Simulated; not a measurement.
# The 2H-WSSe bilayer (2H stacking) between two gates, part 3 of 3

How do the bands of the 2H-WSSe bilayer (2H stacking) follow a displacement field between two gates?

Plane-wave DFT, PBE-D3(BJ), built-in PAW.

So far, gap along the path (eV): step 3 (gated layer, displacement field 0) 1.01; step 4 (displacement field 1.81 V/nm) 0.888; step 5 (displacement field -1.81 V/nm) 1.12; step 6 (displacement field 3.62 V/nm) 0.754; step 7 (displacement field -3.62 V/nm) 1.20.

### 8. Gated layer, displacement field 5.43 V/nm

Input file input.yaml:

```yaml
crystal:
  lattice:
    - [3.2182606269, 0.0, 0.0]
    - [-1.6091303135, 2.7870954589, 0.0]
    - [0.0, 0.0, 49.8011797116]
  atoms:
    - { symbol: Se, position: [0.3333333333, 0.6666666667, 0.4046088891] }
    - { symbol: W, position: [0.0, 0.0, 0.4391213621] }
    - { symbol: S, position: [0.3333333333, 0.6666666667, 0.470077741] }
    - { symbol: Se, position: [0.0, 0.0, 0.5299035754] }
    - { symbol: W, position: [0.3333333333, 0.6666666667, 0.5643994067] }
    - { symbol: S, position: [0.0, 0.0, 0.5953911109] }
  periodic: [true, true, false]
  symmetry: { detect: true }
kpoints:
  mp_grid: { grid: [24, 24, 1] }
  band_path:
    path: [[0, 0, 0], [0.5, 0, 0], [0.33333333, 0.33333333, 0], [0, 0, 0]]
    npoints: 16
hamiltonian:
  xc: pbe
  dispersion: d3bj
scf:
  occupations: { method: fermi_dirac, width: 0.02585 }
  convergence: { dr2_threshold: 1.0e-10 }
output:
  forces: true
  eigenvalues: true
  dos: { projected: true, e_range: [-3, 3], de: 0.01 }
  write_potential: true
  write_density: true
  volumetric_format: npy
  elf: true
external_charges:
  - { charge: 0, barrier: 10, axis: 3, height: 33.151, sigma: 0.25 }
  - { charge: -0.026909, axis: 3, height: 34.651, sigma: 0.5 }
  - { charge: 0, barrier: 10, axis: 3, height: 16.65, sigma: 0.25 }
  - { charge: 0.026909, axis: 3, height: 15.15, sigma: 0.5 }
```

The run is started by

```sh
> dft run input.yaml --threads 4 --pin off --max-ram 6144MiB --backend cpu --events-out ev --progress --plain --runs-dir out
```

Numbers of over 12 decimals in the logs are rounded to 6 here.

The log of the run:

```text
[...]
Crystal: 6 atoms, lattice volume = 446.697 Å³
Basis set: ecut = 420 eV, 8879 PW (Γ), exchange–correlation on 48×48×720 points (8 copies of the dense FFT grid, shifted against one another)
Bands: 44, of which v1, the nominal top of the filled ones, is band 36 counted from 1 (35 counted from 0)
Symmetry: 6 space group operations
[...]
k-points: 61 of 576 (time reversal used)
[...]
--- Band table (eV; the first three rows and the last of 61) ---
  k-point 0: bands = [... 32 lower, -6.0904, -6.0904, -5.7207, -4.8259, -2.9938, -2.9938, -2.7730, -2.7730, ... 4 higher]
  k-point 1: bands = [... 32 lower, -6.1483, -6.1331, -5.6981, -4.8525, -3.0252, -2.9578, -2.8895, -2.7906, ... 4 higher]
  k-point 2: bands = [... 32 lower, -6.2651, -6.2484, -5.6990, -4.9315, -3.2056, -3.0425, -2.9569, -2.7406, ... 4 higher]
  k-point 60: bands = [... 32 lower, -7.9842, -7.2362, -5.9854, -4.8947, -4.1457, -3.0470, -3.0258, -2.1957, ... 4 higher]
[key lines of the parts left out:]
SCF converged after 19 iterations
Free energy (F): -33518.170787 eV
Fermi energy:    -4.535181 eV
```

Wall time 80 s (4 threads of Arm Neoverse V1, shared host); peak memory 1.5 GiB.

Running mean over a fixed 2.6 Å (it still follows the layers) of the planar mean; beyond a gate it holds the 10 eV model barrier. The electron's electrostatic potential energy less the Fermi level by z:

z (Å), electron's electrostatic potential energy less the Fermi level (eV) and a bar from the least value:
```
        4       11.5 ########################
        5       11.5 ########################
        6       11.5 ########################
        7       11.5 ########################
        8       11.5 ########################
        9       11.5 ########################
       10       11.5 ########################
       11       11.5 ########################
       12       11.5 ########################
       13       11.5 ########################
       14       11.5 ########################
       15       11.6 ########################
       16        9.4 ######################
       17        6.1 ##################
       18        2.7 ###############
       19       -0.7 ###########
       20       -4.7 #######
       21      -10.7 #
       22      -11.8 
       23       -9.7 ##
       24       -3.0 #########
       25       -0.7 ###########
       26       -2.5 #########
       27       -8.6 ###
       28      -10.5 #
       29      -10.1 ##
       30       -2.8 #########
       31        2.5 ###############
       32        6.7 ###################
       33       11.1 #######################
       34       15.4 ############################
       35       17.5 ##############################
       36       17.6 ##############################
       37       17.6 ##############################
       38       17.6 ##############################
       39       17.6 ##############################
       40       17.6 ##############################
       41       17.6 ##############################
       42       17.6 ##############################
       43       17.6 ##############################
       44       17.6 ##############################
       45       17.6 ##############################
       46       17.6 ##############################
```

The gap, the smaller of path and mesh, is 0.614 eV.

### 9. The series together

This step: plane-wave DFT, PBE-D3(BJ), built-in PAW; response to a displacement field between two gates.

The potential behind each gate is read from every run and counted from the uncharged case.

This step gave:

```
electrostatic distance between the gates : 8.784 Å
geometric distance between the gates     : 19.50 Å
```

Electron's potential behind the upper gate less behind the lower, less the value without field. Step of the electron's potential energy between the gates against displacement field D/eps0:

| displacement field D/eps0 (V/nm) | step of the electron's potential energy between the gates (eV) |
| --- | --- |
| -3.62 | -3.19 |
| -1.81 | -1.59 |
| 0.00 | 0 |
| 1.81 | 1.59 |
| 3.62 | 3.18 |
| 5.43 | 4.76 |

The smaller of the gaps on the path and on the k-mesh, counted as 0 under 0.03 eV. Gap against displacement field D/eps0:

| displacement field D/eps0 (V/nm) | gap (eV) |
| --- | --- |
| -3.62 | 1.20 |
| -1.81 | 1.12 |
| 0.00 | 1.01 |
| 1.81 | 0.888 |
| 3.62 | 0.754 |
| 5.43 | 0.614 |

By hand: 5.43 V/nm over the 19.50 Å between the sheets would give 10.59 V in vacuum; the run has 4.76 V, as over 8.77 Å.

### 10. Varying the input: basis.ecutrho_ratio = 4

This step: plane-wave DFT, PBE-D3(BJ), built-in PAW.

A run with a changed input: it repeats the earlier run at 1.81 V/nm with basis.ecutrho_ratio to 4.

input.yaml, as its differences from that of step 8:

```diff
@@ -28,3 +28,2 @@
   eigenvalues: true
-  dos: { projected: true, e_range: [-3, 3], de: 0.01 }
   write_potential: true
@@ -32,7 +31,8 @@
   volumetric_format: npy
-  elf: true
 external_charges:
   - { charge: 0, barrier: 10, axis: 3, height: 33.151, sigma: 0.25 }
-  - { charge: -0.026909, axis: 3, height: 34.651, sigma: 0.5 }
+  - { charge: -0.00897, axis: 3, height: 34.651, sigma: 0.5 }
   - { charge: 0, barrier: 10, axis: 3, height: 16.65, sigma: 0.25 }
-  - { charge: 0.026909, axis: 3, height: 15.15, sigma: 0.5 }
+  - { charge: 0.00897, axis: 3, height: 15.15, sigma: 0.5 }
+basis:
+  ecutrho_ratio: 4
```

The log of the run:

```text
[...]
Crystal: 6 atoms, lattice volume = 446.697 Å³
Basis set: ecut = 420 eV, 8879 PW (Γ), exchange–correlation on 48×48×720 points (8 copies of the dense FFT grid, shifted against one another)
Bands: 44, of which v1, the nominal top of the filled ones, is band 36 counted from 1 (35 counted from 0)
Symmetry: 6 space group operations
[...]
k-points: 61 of 576 (time reversal used)
[...]
SCF iter   1: F=—  HF=-33518.939512 eV  |F-HF|=—  |Δ(HF+E_count)|=         —  Δρ=2.02e-2  dr2=3.03e0  ethr=3.10e-3  ⟨swp⟩=18.8  Hψ=20362  notcnv=0
[...]
SCF iter  19: F=-33518.249157 eV  HF=-33518.249157 eV  |F-HF|=7.28e-12  |Δ(HF+E_count)|=  8.88e-10  Δρ=5.90e-8  dr2=2.12e-11  ethr=1.00e-12  ⟨swp⟩=26.2  Hψ=23232  notcnv=0
SCF 1 converged in 19 iterations: F = -33518.249157 eV  dr2 = 2.12e-11
[...]
SCF converged after 19 iterations
Free energy (F): -33518.249157 eV
[...]
Internal energy: -33518.249157 eV  (E = F + TS)
E sigma→0 (E₀):  -33518.249157 eV
Fermi energy:    -4.487387 eV
[...]
--- Forces (eV/Å), atoms and charges each counted from 1 ---
  atom   1  Se     0.00000000    -0.00000000     0.01339454
  atom   2  W      0.00000000     0.00000000    -0.01317228
  atom   3  S     -0.00000000    -0.00000000     0.00614409
  atom   4  Se    -0.00000000     0.00000000     0.00919687
  atom   5  W     -0.00000000    -0.00000000    -0.01207379
  atom   6  S      0.00000000     0.00000000     0.00001096
  external charge   1     0.00000000     0.00000000     0.00379974
  external charge   2     0.00000000     0.00000000    -0.00081178
  external charge   3     0.00000000     0.00000000    -0.00729954
  external charge   4     0.00000000     0.00000000     0.00081125
  max |Σ_I F_I| component, the external charges' with the atoms': 7.21e-8 eV/Å
--- Band table (eV; the first three rows and the last of 61) ---
  k-point 0: bands = [... 32 lower, -6.1966, -6.1966, -5.6612, -4.9132, -2.8201, -2.8201, -2.5714, -2.5714, ... 4 higher]
  k-point 1: bands = [... 32 lower, -6.2390, -6.2304, -5.6506, -4.9434, -2.8486, -2.7869, -2.6871, -2.5863, ... 4 higher]
  k-point 2: bands = [... 32 lower, -6.3530, -6.3048, -5.6597, -5.0335, -2.9937, -2.8727, -2.7808, -2.5422, ... 4 higher]
  k-point 60: bands = [... 32 lower, -7.9746, -7.3510, -5.7968, -4.9981, -3.9594, -3.1562, -2.8650, -2.0034, ... 4 higher]
```

Run time: 77 s. Hardware: 4 threads; peak memory 1.4 GiB; 5.1 min of CPU time.

Numbers from this step:

```yaml
gap_along_the_path: 0.8880 eV
smallest_direct_gap_along_the_path: 1.039 eV
gap_the_smaller_of_path_and_mesh: 0.8880 eV
potential_beyond_the_upper_barrier_and_gate_less_the_barrier_from_the_fermi_level: 5.980 eV
```

The electronic bands at the labelled points (eV, zero at the Fermi level of the run, which the smearing sets inside the gap):

| point | band 33 | band 34 | band 35 | band 36 | band 37 | band 38 | band 39 | band 40 |
| --- | --- | --- | --- | --- | --- | --- | --- | --- |
| Γ | -1.71 | -1.71 | -1.17 | -0.43 | 1.67 | 1.67 | 1.92 | 1.92 |
| halfway | -2.31 | -2.05 | -2.03 | -1.33 | 0.75 | 1.24 | 1.54 | 2.05 |
| M | -2.27 | -2.24 | -1.45 | -1.43 | 1.46 | 1.72 | 2.26 | 2.50 |
| halfway | -3.18 | -2.69 | -1.67 | -0.86 | 1.13 | 1.90 | 2.03 | 2.22 |
| K | -3.49 | -2.86 | -1.31 | -0.51 | 0.53 | 1.33 | 1.62 | 2.48 |
| halfway | -2.55 | -2.00 | -1.94 | -1.20 | 0.46 | 1.24 | 1.34 | 1.86 |
| Γ | -1.71 | -1.71 | -1.17 | -0.43 | 1.67 | 1.67 | 1.92 | 1.92 |

| quantity | this run | earlier run | difference |
| --- | --- | --- | --- |
| gap along the path (eV) | 0.8880 | 0.8880 | 0 |
| smallest direct gap along the path (eV) | 1.039 | 1.039 | 0 |
| potential beyond the upper barrier and gate, less the barrier, from the Fermi level (eV) | 5.980 | 5.980 | 0 |

Nothing in the table moves by 0.01 in its unit.

### 11. The same run with other settings

An input spoilt on purpose, to show how the run answers: it repeats the earlier run at 1.81 V/nm with crystal.lattice to [[1.7030295, 0.0, 0.0], [-0.85151475, 1.47486681, 0.0], [0.0, 0.0, 26.35363888]], and scf.max_iter set to 80.

The cell differs from the one that the last finished run ended in (a 3.218 → 1.703 Å, b 3.218 → 1.703 Å, c 49.801 → 26.354 Å).

input.yaml, as its differences from that of step 10:

```diff
@@ -2,5 +2,5 @@
   lattice:
-    - [3.2182606269, 0.0, 0.0]
-    - [-1.6091303135, 2.7870954589, 0.0]
-    - [0.0, 0.0, 49.8011797116]
+    - [1.7030295, 0.0, 0.0]
+    - [-0.85151475, 1.47486681, 0.0]
+    - [0.0, 0.0, 26.35363888]
   atoms:
@@ -25,2 +25,3 @@
   convergence: { dr2_threshold: 1.0e-10 }
+  max_iter: 80
 output:
@@ -36,3 +37 @@
   - { charge: 0.00897, axis: 3, height: 15.15, sigma: 0.5 }
-basis:
-  ecutrho_ratio: 4
```

The log of the run:

```text
Error: external_charges (a charge that the atoms' files do not serve) (external_charges[3], a sheet, lies 3.58 Å from atom 1 (W), within 1.58 Å plus six of its widths, and a PAW file's own terms there do not include the sheet; place the sheet farther away) — an external charge that reaches too far into the augmentation sphere of an atom on a fully relativistic file, on a PAW file that does not hold its frozen core, l [...]
crystal.periodic: the vector that does not repeat, 0.000° off the slab's normal and 26.354 Å along it as the deck builds it, stands along the normal, 33.856 Å long
```

Wall time 0.06 s (4 threads); peak memory 0.11 GiB.

The program refused the input before any cycle.

The program's message: “Error: external_charges (a charge that the atoms' files do not serve) (external_charges[3], a sheet, lies 3.58 Å from atom 1 (W), within 1.58 Å plus six of its widths, and a PAW file's own terms there …”

The fault put into the input: a lattice far too small.

### 12. Summary of results

* gap with uncharged gates: 1.01 eV
* electrostatic distance between the gates: 8.78 Å
* geometric distance between the gates: 19.5 Å
* gap at 5.43 V/nm: 0.614 eV

In words: The gap goes from 1.01 to 0.61 eV at 5.4 V/nm. The layers screen the field: the voltage is that of a vacuum gap 10.7 Å narrower than the real distance. The gates are charged sheets behind model barriers, not atoms. Gaps are the smaller of those on the path and on the mesh; band edges between these points would make them smaller still. Spin-orbit coupling is left out, which matters for the bands of elements this heavy.

[Logs are printed without paths, hosts, clocks, repeated set-up lines and the standing remarks that a program may print on its own settings, such as how far it seeks lower states.]

[Hosts, paths, dates, database ids (printed as entryN), source tags and the programs' standing remarks are cut or masked in the printed files.]

[Maps of the electrostatic potential energy from the program leave out the sawtooth potential of an applied field or a dipole correction, so their vacuum need not be flat; planar profiles and work functions include it.]
